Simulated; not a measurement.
# Ta2NF2 monolayer: phonon inputs changed, part 2 of 2

Which inputs matter for the phonons of Ta2NF2 monolayer, and which break the run?

DFT PBE, scalar-relativistic, plane waves, PAW; PAW set soft_1.

So far, highest frequency on the path or at a solved wavevector (cm⁻¹): step 3 (the dispersion) 609.

**4. Test: three SCF iterations**

The change under test: three SCF iterations. The ground state may not be reached. Against the base run the input also has no q mesh.

Contents of input.yaml:

```yaml
crystal:
  lattice:
    - [3.3022391433, 0.0, 0.0]
    - [-1.6511195716, 2.8598229874, 0.0]
    - [0.0, 0.0, 33.2]
  atoms:
    - { symbol: "N", position: [0.0, 0.0, 0.3012048193] }
    - { symbol: Ta, position: [0.3333333333, 0.6666666667, 0.3310625351] }
    - { symbol: Ta, position: [0.6666666667, 0.3333333333, 0.2713471035] }
    - { symbol: F, position: [0.6666666667, 0.3333333333, 0.3711747579] }
    - { symbol: F, position: [0.3333333333, 0.6666666667, 0.2312348807] }
  periodic: [true, true, false]
kpoints:
  mp_grid: { grid: [12, 12, 1] }
hamiltonian:
  xc: pbe
  pseudopotentials: { kind: paw, paw: { folder: soft_1 } }
scf:
  occupations: { method: methfessel_paxton, width: 0.2 }
  max_iter: 3
output:
  eigenvalues: true
phonons:
  method: dfpt
```

Run with:

```sh
$ dft run input.yaml --threads 8 --pin off --max-ram 16384MiB --backend cpu --events-out ev --progress --plain --runs-dir out
```

Numbers of over 12 decimals in the logs are rounded to 6 here.

The program printed:

```text
Warning: crystal.symmetry: narrowed to the stabiliser of the run's FFT grids — unitary ops 12 → 6. A phonons.method: dfpt run fills in the rows of the dynamical matrix that it does not solve by its symmetry operations, which is exact only for operations that map its FFT grids onto themselves: filled in by any other, the frequencies could depend on the order in which like atoms are typed, or, by more than the grids' own error, on where the crystal sits among the grids' points. Excluded: 6 operations. The run can therefore solve more perturbations, solve them on more k-points, or both, and cost more. [rest of the remark cut]
Engine: dft, aarch64-unknown-linux-gnu
Pseudopotentials: kind: paw
Pseudopotential: N, paw, valence charge 5, recommended cutoff 420 eV (normal), soft_1/N.paw
Pseudopotential: Ta, paw, valence charge 13, recommended cutoff 420 eV (normal), soft_1/Ta.paw
Pseudopotential: F, paw, valence charge 7, recommended cutoff 420 eV (normal), soft_1/F.paw
Functional definition: PBE
  parameter kappa = 0.804
  parameter beta = 0.066725
  exchange = pbe_x(kappa = kappa, mu = beta*pi^2/3)
  correlation = pbe_c(beta = beta)
Crystal: 5 atoms, lattice volume = 313.535 Å³
Basis set: ecut = 420 eV, 6243 PW (Γ), exchange–correlation on 48×48×450 points (8 copies of the dense FFT grid, shifted against one another)
Bands: 28, of which v1, the nominal top of the filled ones, is band 23 counted from 1 (22 counted from 0)
Symmetry: 12 space group operations
k-points: 43 of 144 (irreducible under 2 space group operations, time reversal used)
Non-local potential: N, projectors of the file, l = 0: 2, l = 1: 2, l = 2: 1
Non-local potential: Ta, projectors of the file, l = 0: 3, l = 1: 2, l = 2: 2, l = 3: 1
Non-local potential: F, projectors of the file, l = 0: 2, l = 1: 2, l = 2: 1
PAW form: soft (Blöchl's): semilocal exchange-correlation on the pseudo side does not see the compensation charge
PAW one-centre angular grid: N, 110 points (default); XC on 64 Gauss nodes
PAW one-centre angular grid: Ta, 590 points (default); XC on 64 Gauss nodes
PAW one-centre angular grid: F, 110 points (default); XC on 64 Gauss nodes
Initial density: superposition of atomic densities (neutral atoms: chi_scale 0, normalization atom)
Initial wavefunctions: pseudopotential atomic-orbital guess
Functional: x = pbe(κ = 0.804, μ = 0.219515), c = pbe(β = 0.066725)
SCF iter   1: F=—  HF=-21872.802971 eV  |F-HF|=—  |Δ(HF+E_count)|=         —  Δρ=5.56e-2  dr2=1.36e1  ethr=3.10e-3  ⟨swp⟩=11.9  Hψ=20361  notcnv=0
preconditioner: auto → LDOS  [metal: Δε(μ)=0.088 eV  Ē_g=10.245 eV  σ=0.200 eV  W_gap=0.36  n_scr=20 (ndim 8)  ℏωp=10.5 eV  f_vac=0.776  D(μ)=2.07/eV (n_scr^D=10)  β→1.0]
SCF iter   2: F=—  HF=-21870.737688 eV  |F-HF|=—  |Δ(HF+E_count)|=    2.07e0  S|Δr|=    0.00e0  Δρ=4.84e-2  dr2=5.42e0  ethr=3.10e-3  ⟨swp⟩=14.5  Hψ=17137  notcnv=0
SCF iter   3: F=—  HF=-21869.347508 eV  |F-HF|=—  |Δ(HF+E_count)|=    1.39e0  S|Δr|=    0.00e0  Δρ=1.42e-2  dr2=4.16e-1  ethr=3.10e-3  ⟨swp⟩=13.6  Hψ=15167  notcnv=0
Error: did not converge after 3 iterations: dr2 = 4.16e-1 (threshold 1.00e-11), under the density mixer `msr1`, which `scf.mixing.algorithm: auto` chose by the deck's other keys (type `scf.mixing.algorithm: msr1` to keep it); raise `scf.max_iter`, which need not help a stalled SCF, or adjust the mixing (`scf.mixing`) or, under a smearing, its width (`scf.occupations.width`, in either direction: another width is another result); this SCF holds its density and magnetisation to the symmetry operations that it keeps, and cannot end on a state that breaks one of them: if the state sought breaks one, re-run with `crystal.symmetry.detect: [rest of the remark cut]
```

It took 3.9 s on 8 threads of Arm Neoverse V2, shared host; peak memory 0.9 GiB.

The run stopped without converging, so none of its numbers is a property of the system.

The fault put into the input: too few SCF iterations.

**5. Test: a typed displacement of 0.03 Å**

The change under test: a typed displacement of 0.03 Å. A short step drowns in force noise and a long one picks up anharmonic terms. Against the base run the input also has finite displacements, to which this key belongs, in place of linear response, in the unit cell.

Edit input.yaml of step 4 so:

```diff
@@ -19,3 +19,2 @@
   occupations: { method: methfessel_paxton, width: 0.2 }
-  max_iter: 3
 output:
@@ -23,2 +22,4 @@
 phonons:
-  method: dfpt
+  method: fd
+  supercell: [1, 1, 1]
+  amplitude: 0.03
```

The program printed:

```text
[...]
Crystal: 5 atoms, lattice volume = 313.535 Å³
Basis set: ecut = 420 eV, 6243 PW (Γ), exchange–correlation on 48×48×450 points (8 copies of the dense FFT grid, shifted against one another)
Bands: 28, of which v1, the nominal top of the filled ones, is band 23 counted from 1 (22 counted from 0)
Symmetry: 12 space group operations
k-points: 19 of 144
[...]
SCF iter   1: F=—  HF=-21872.800381 eV  |F-HF|=—  |Δ(HF+E_count)|=         —  Δρ=5.56e-2  dr2=1.36e1  ethr=3.10e-3  ⟨swp⟩=10.3  Hψ=3547  notcnv=0
[...]
SCF iter  10: F=-21869.234926 eV  HF=-21869.234926 eV  |F-HF|=1.21e-9  |Δ(HF+E_count)|=   4.52e-8  S|Δr|=    0.00e0  Δρ=1.63e-7  dr2=7.71e-11  ethr=2.22e-12  ⟨swp⟩=19.1  Hψ=4413  notcnv=0
SCF 1 converged in 10 iterations: F = -21869.234926 eV  dr2 = 7.71e-11
[...]
Symmetry: 2 space group operations
k-points: 43 of 144 (time reversal used)
[...]
iter 1 solved again at ethr=1.08e-5 eV; its pass at ethr=3.10e-3 eV (dr2=4.87e-3 eV) is discarded
[...]
SCF iter   8: F=-21869.226647 eV  HF=-21869.226647 eV  |F-HF|=1.67e-10  |Δ(HF+E_count)|=   3.65e-9  S|Δr|=    0.00e0  Δρ=1.24e-7  dr2=2.83e-11  ethr=1.00e-12  ⟨swp⟩=8.8  Hψ=6966  notcnv=0
SCF 2 converged in 8 iterations: F = -21869.226647 eV  dr2 = 2.83e-11
Symmetry: 6 space group operations
k-points: 19 of 144 (time reversal used)
[...]
SCF iter   9: F=-21869.230996 eV  HF=-21869.230996 eV  |F-HF|=7.28e-12  |Δ(HF+E_count)|=   3.90e-9  S|Δr|=    0.00e0  Δρ=5.84e-8  dr2=1.30e-11  ethr=1.00e-12  ⟨swp⟩=6.4  Hψ=3213  notcnv=0
SCF 3 converged in 9 iterations: F = -21869.230996 eV  dr2 = 1.30e-11
[...]
SCF iter   6: F=-21869.230996 eV  HF=-21869.230996 eV  |F-HF|=6.26e-10  |Δ(HF+E_count)|=   1.46e-8  S|Δr|=    0.00e0  Δρ=1.96e-7  dr2=9.88e-11  ethr=1.00e-12  ⟨swp⟩=9.8  Hψ=3446  notcnv=0
SCF 4 converged in 6 iterations: F = -21869.230996 eV  dr2 = 9.88e-11
[...]
SCF iter   8: F=-21869.233007 eV  HF=-21869.233007 eV  |F-HF|=2.69e-10  |Δ(HF+E_count)|=   6.93e-9  S|Δr|=    0.00e0  Δρ=9.39e-8  dr2=1.47e-11  ethr=1.00e-12  ⟨swp⟩=8.8  Hψ=7073  notcnv=0
SCF 5 converged in 8 iterations: F = -21869.233007 eV  dr2 = 1.47e-11
[...]
SCF iter   6: F=-21869.233172 eV  HF=-21869.233172 eV  |F-HF|=2.00e-10  |Δ(HF+E_count)|=   3.77e-9  S|Δr|=    0.00e0  Δρ=1.28e-7  dr2=3.35e-11  ethr=1.00e-12  ⟨swp⟩=6.3  Hψ=7465  notcnv=0
SCF 6 converged in 6 iterations: F = -21869.233172 eV  dr2 = 3.35e-11
[...]
SCF iter   9: F=-21869.227530 eV  HF=-21869.227530 eV  |F-HF|=4.22e-10  |Δ(HF+E_count)|=   6.88e-9  S|Δr|=    0.00e0  Δρ=8.28e-8  dr2=2.52e-11  ethr=1.00e-12  ⟨swp⟩=7.9  Hψ=6357  notcnv=0
SCF 7 converged in 9 iterations: F = -21869.227530 eV  dr2 = 2.52e-11
[...]
SCF iter   7: F=-21869.227407 eV  HF=-21869.227407 eV  |F-HF|=2.04e-10  |Δ(HF+E_count)|=   1.30e-8  S|Δr|=    0.00e0  Δρ=9.62e-8  dr2=1.63e-11  ethr=1.00e-12  ⟨swp⟩=9.0  Hψ=7153  notcnv=0
SCF 8 converged in 7 iterations: F = -21869.227407 eV  dr2 = 1.63e-11
SCF converged after 10 iterations
[...]
Free energy (F): -21869.234926 eV
[...]
Internal energy: -21869.238580 eV  (E = F + TS)
E sigma→0 (E₀):  -21869.235839 eV
Entropy (-TS):   0.003654 eV (0.731 meV/atom)
Fermi energy:    -3.631501 eV
[...]
--- Forces (eV/Å), atoms counted from 1 ---
  atom   1  N      0.00000000    -0.00000000     0.00000000
  atom   2  Ta    -0.00000000     0.00000000     0.00035136
  atom   3  Ta     0.00000000     0.00000000    -0.00035136
  atom   4  F      0.00000000     0.00000000    -0.00009582
  atom   5  F     -0.00000000    -0.00000000     0.00009582
  max |Σ_I F_I| component: 1.62e-17 eV/Å
--- Band table (eV; the first three rows and the last of 19) ---
  k-point 0: bands = [... 19 lower, -9.9954, -6.0444, -6.0444, -4.3227, -3.7445, -2.4378, -1.9890, -1.9890, ... 1 higher]
  k-point 1: bands = [... 19 lower, -9.9664, -6.2068, -5.9087, -4.1389, -3.4211, -2.6513, -2.4372, -2.0053, ... 1 higher]
  k-point 2: bands = [... 19 lower, -9.9462, -6.5309, -5.5275, -3.9716, -2.9479, -2.7529, -2.4866, -1.9666, ... 1 higher]
  k-point 18: bands = [... 19 lower, -10.1067, -5.2549, -5.2549, -5.1692, -1.5898, -1.5898, -1.2657, -0.4572, ... 1 higher]
--- Phonons: 7 displaced members + reference (amplitude 0.03 Å, Σ member SCF iterations 53) ---
  symmetry images taken by strict's conditions (phonons.symmetry_images: auto; settled by no image being taken that strict refuses)
  ASR residual: 1.470e-2 → 0.000e0 eV/Å²; symmetrization residual: 1.368e-2 eV/Å²
  largest component of a force at the reference: 3.5e-4 eV/Å
  ASR residual per site (eV/Å²): 1.47e-2 6.89e-3 6.89e-3 6.87e-3 6.87e-3
[...]
zero-point energy: 0.237490 eV/cell   skipped modes (ω ≤ 0): 3   left out of the sums: 4.54e-4 of the cell's modes: C_V's classical limit lies that fraction below 3 k_B per atom; for a crystal, a wire or a layer, F and S can be off by more, and a phonons.interpolated_qmesh denser along its periods is the remedy for the sampling
```

Elapsed: 28 s, on 8 threads; peak memory 0.93 GiB; 3.6 min of CPU time.

This step gave:

```yaml
sum_rule_residual_before_enforcement: 0.01470 eV/Å²
highest_optical_mode_at_the_zone_centre_no_lo_to_term: 608.7 cm⁻¹
lowest_optical_zone_centre_mode: 104.3 cm⁻¹
```

Patterns of degenerate modes are one choice out of their space. The modes at Γ (shares of kinetic energy by element, %):

```
mode  frequency (cm⁻¹)  symmetry  N %  Ta %  F %
   1               0.0  acoustic    3    87    9
   2               0.0  acoustic    3    87    9
   3               0.0  acoustic    3    87    9
   4             104.3        Eg    0    74   26
   5             104.3        Eg    0    74   26
   6             180.2        Eu    0     9   91
   7             180.2        Eu    0     9   91
   8             195.7        Eg    0    26   74
   9             195.7        Eg    0    26   74
  10             227.2       A1g    0    81   19
  11             343.6       A2u    9    12   79
  12             359.1       A1g    0    19   81
  13             425.8       A2u   88     1   12
  14             608.7        Eu   96     4    0
  15             608.7        Eu   96     4    0
```

With finite displacements and a typed displacement of 0.03 Å in place of linear response, the modes at Γ move by up to 0.9 cm⁻¹.

**6. Test: response accuracy low**

The change under test: response accuracy low. The key sets when the response loops end. Against the base run the input also has a 2×2×1 q mesh.

Edit input.yaml of step 5 so:

```diff
@@ -22,4 +22,12 @@
 phonons:
-  method: fd
-  supercell: [1, 1, 1]
-  amplitude: 0.03
+  method: dfpt
+  qmesh: [2, 2, 1]
+  temperatures: { t_max: 1000, t_step: 50 }
+  qpath:
+    path:
+      - [0.0, 0.0, 0.0]
+      - [0.5, 0.0, 0.0]
+      - [0.33333333, 0.33333333, 0.0]
+      - [0.0, 0.0, 0.0]
+    npoints: 10
+  response_accuracy: low
```

The program printed:

```text
[...]
Crystal: 5 atoms, lattice volume = 313.535 Å³
Basis set: ecut = 420 eV, 6243 PW (Γ), exchange–correlation on 48×48×450 points (8 copies of the dense FFT grid, shifted against one another)
Bands: 28, of which v1, the nominal top of the filled ones, is band 23 counted from 1 (22 counted from 0)
Symmetry: 12 space group operations
k-points: 19 of 144 (irreducible under 6 space group operations, time reversal used)
[...]
SCF iter   1: F=—  HF=-21872.800392 eV  |F-HF|=—  |Δ(HF+E_count)|=         —  Δρ=5.56e-2  dr2=1.36e1  ethr=3.10e-3  ⟨swp⟩=10.3  Hψ=3547  notcnv=0
[...]
SCF iter  11: F=-21869.234926 eV  HF=-21869.234926 eV  |F-HF|=3.64e-11  |Δ(HF+E_count)|=   1.25e-9  S|Δr|=    0.00e0  Δρ=4.17e-8  dr2=5.40e-12  ethr=1.00e-12  ⟨swp⟩=22.3  Hψ=5581  notcnv=0
SCF 1 converged in 11 iterations: F = -21869.234926 eV  dr2 = 5.40e-12
[...]
SCF converged after 11 iterations
[...]
Free energy (F): -21869.234926 eV
[...]
Internal energy: -21869.238580 eV  (E = F + TS)
E sigma→0 (E₀):  -21869.235839 eV
Entropy (-TS):   0.003654 eV (0.731 meV/atom)
Fermi energy:    -3.631480 eV
[...]
--- Band table (eV; the first three rows and the last of 19) ---
  k-point 0: bands = [... 19 lower, -9.9953, -6.0444, -6.0444, -4.3226, -3.7445, -2.4378, -1.9890, -1.9890, ... 1 higher]
  k-point 1: bands = [... 19 lower, -9.9663, -6.2068, -5.9087, -4.1389, -3.4211, -2.6513, -2.4372, -2.0053, ... 1 higher]
  k-point 2: bands = [... 19 lower, -9.9462, -6.5309, -5.5274, -3.9715, -2.9479, -2.7529, -2.4866, -1.9666, ... 1 higher]
  k-point 18: bands = [... 19 lower, -10.1067, -5.2549, -5.2549, -5.1692, -1.5898, -1.5898, -1.2657, -0.4572, ... 1 higher]
[...]
ASR residual: 1.896e-4 → 0.000e0 eV/Å²; symmetrization residual: 6.514e-5 eV/Å²
[...]
ASR residual per site (eV/Å²): 7.00e-5 1.43e-4 1.90e-4 7.55e-5 1.13e-4
[...]
--- Phonons (arbitrary-q DFPT): 2 irreducible q on the 2×2×1 mesh ---
[...]
interpolated dispersion: 31 rows × 15 modes
[...]
```

Elapsed: 2.3 min, on 8 threads; peak memory 1.7 GiB; 18 min of CPU time.

This step gave:

```
sum-rule residual before enforcement                    : 1.90e-4 eV/Å²
highest optical mode at the zone centre (no LO-TO term) : 608.5 cm⁻¹
lowest optical zone-centre mode                         : 105.1 cm⁻¹
```

Frequencies (cm⁻¹) solved at each irreducible wavevector; negative means imaginary. Frequencies by wavevector, by row:

```
q in reciprocal lattice units  star  mode 1  mode 2  mode 3  mode 4  mode 13  mode 14  mode 15
                        0 0 0     1       0       0       0   105.1    425.9    608.5    608.5
                     0 -0.5 0     3  -122.5   -45.1    99.2   123.4      402    585.6    600.1
```

Patterns of degenerate modes are one choice out of their space. Modes at Γ, with each element's share of the kinetic energy:

```
mode  frequency (cm⁻¹)  symmetry  N %  Ta %  F %
   1               0.0  acoustic    3    87    9
   2               0.0  acoustic    3    87    9
   3               0.0  acoustic    3    87    9
   4             105.1        Eg    0    74   26
   5             105.1        Eg    0    74   26
   6             179.7        Eu    0     9   91
   7             179.7        Eu    0     9   91
   8             195.4        Eg    0    26   74
   9             195.4        Eg    0    26   74
  10             228.1       A1g    0    81   19
  11             343.4       A2u    9    12   79
  12             359.2       A1g    0    19   81
  13             425.9       A2u   88     1   12
  14             608.5        Eu   96     4    0
  15             608.5        Eu   96     4    0
```

With response accuracy low the modes at Γ move by less than 0.1 cm⁻¹.

**7. Results**

```
highest optical mode at the zone centre (no LO-TO term), base                           : 609 cm⁻¹
lowest optical zone-centre mode, base                                                   : 105 cm⁻¹
highest optical mode at the zone centre (no LO-TO term), a typed displacement of 0.03 Å : 609 cm⁻¹
lowest optical zone-centre mode, a typed displacement of 0.03 Å                         : 104 cm⁻¹
highest optical mode at the zone centre (no LO-TO term), response accuracy low          : 609 cm⁻¹
lowest optical zone-centre mode, response accuracy low                                  : 105 cm⁻¹
```

With three SCF iterations the run did not converge: too few SCF iterations. With finite displacements and a typed displacement of 0.03 Å in place of linear response, the modes at Γ move by up to 0.9 cm⁻¹. With response accuracy low the modes at Γ move by less than 0.1 cm⁻¹. The base run itself has imaginary modes: it ran to its end, but the structure is not a minimum. With no gap, or one that is small against the smearing, the frequencies hang on the k mesh and the smearing, most of all near Kohn anomalies. The phonon runs are without spin polarisation, although the cell has an odd electron count. In a sheet or slab the interpolated bending branch near Γ is rough, since the rotational sum rule isn't imposed. Spin-orbit coupling is left out, which can matter for the heavy elements here. A phonon run warned that its eigensolver left some bands unconverged in a pass. The starting cell was built on a prototype and not taken from a measurement. These are harmonic frequencies at zero temperature: anharmonic shifts, linewidths and thermal expansion are left out.

[Logs are printed without paths, hosts, clocks, repeated set-up lines and the standing remarks that a program may print on its own settings, such as how far it seeks lower states.]

[Hosts, paths, dates, database ids (printed as entryN), source tags and the programs' standing remarks are cut or masked in the printed files.]
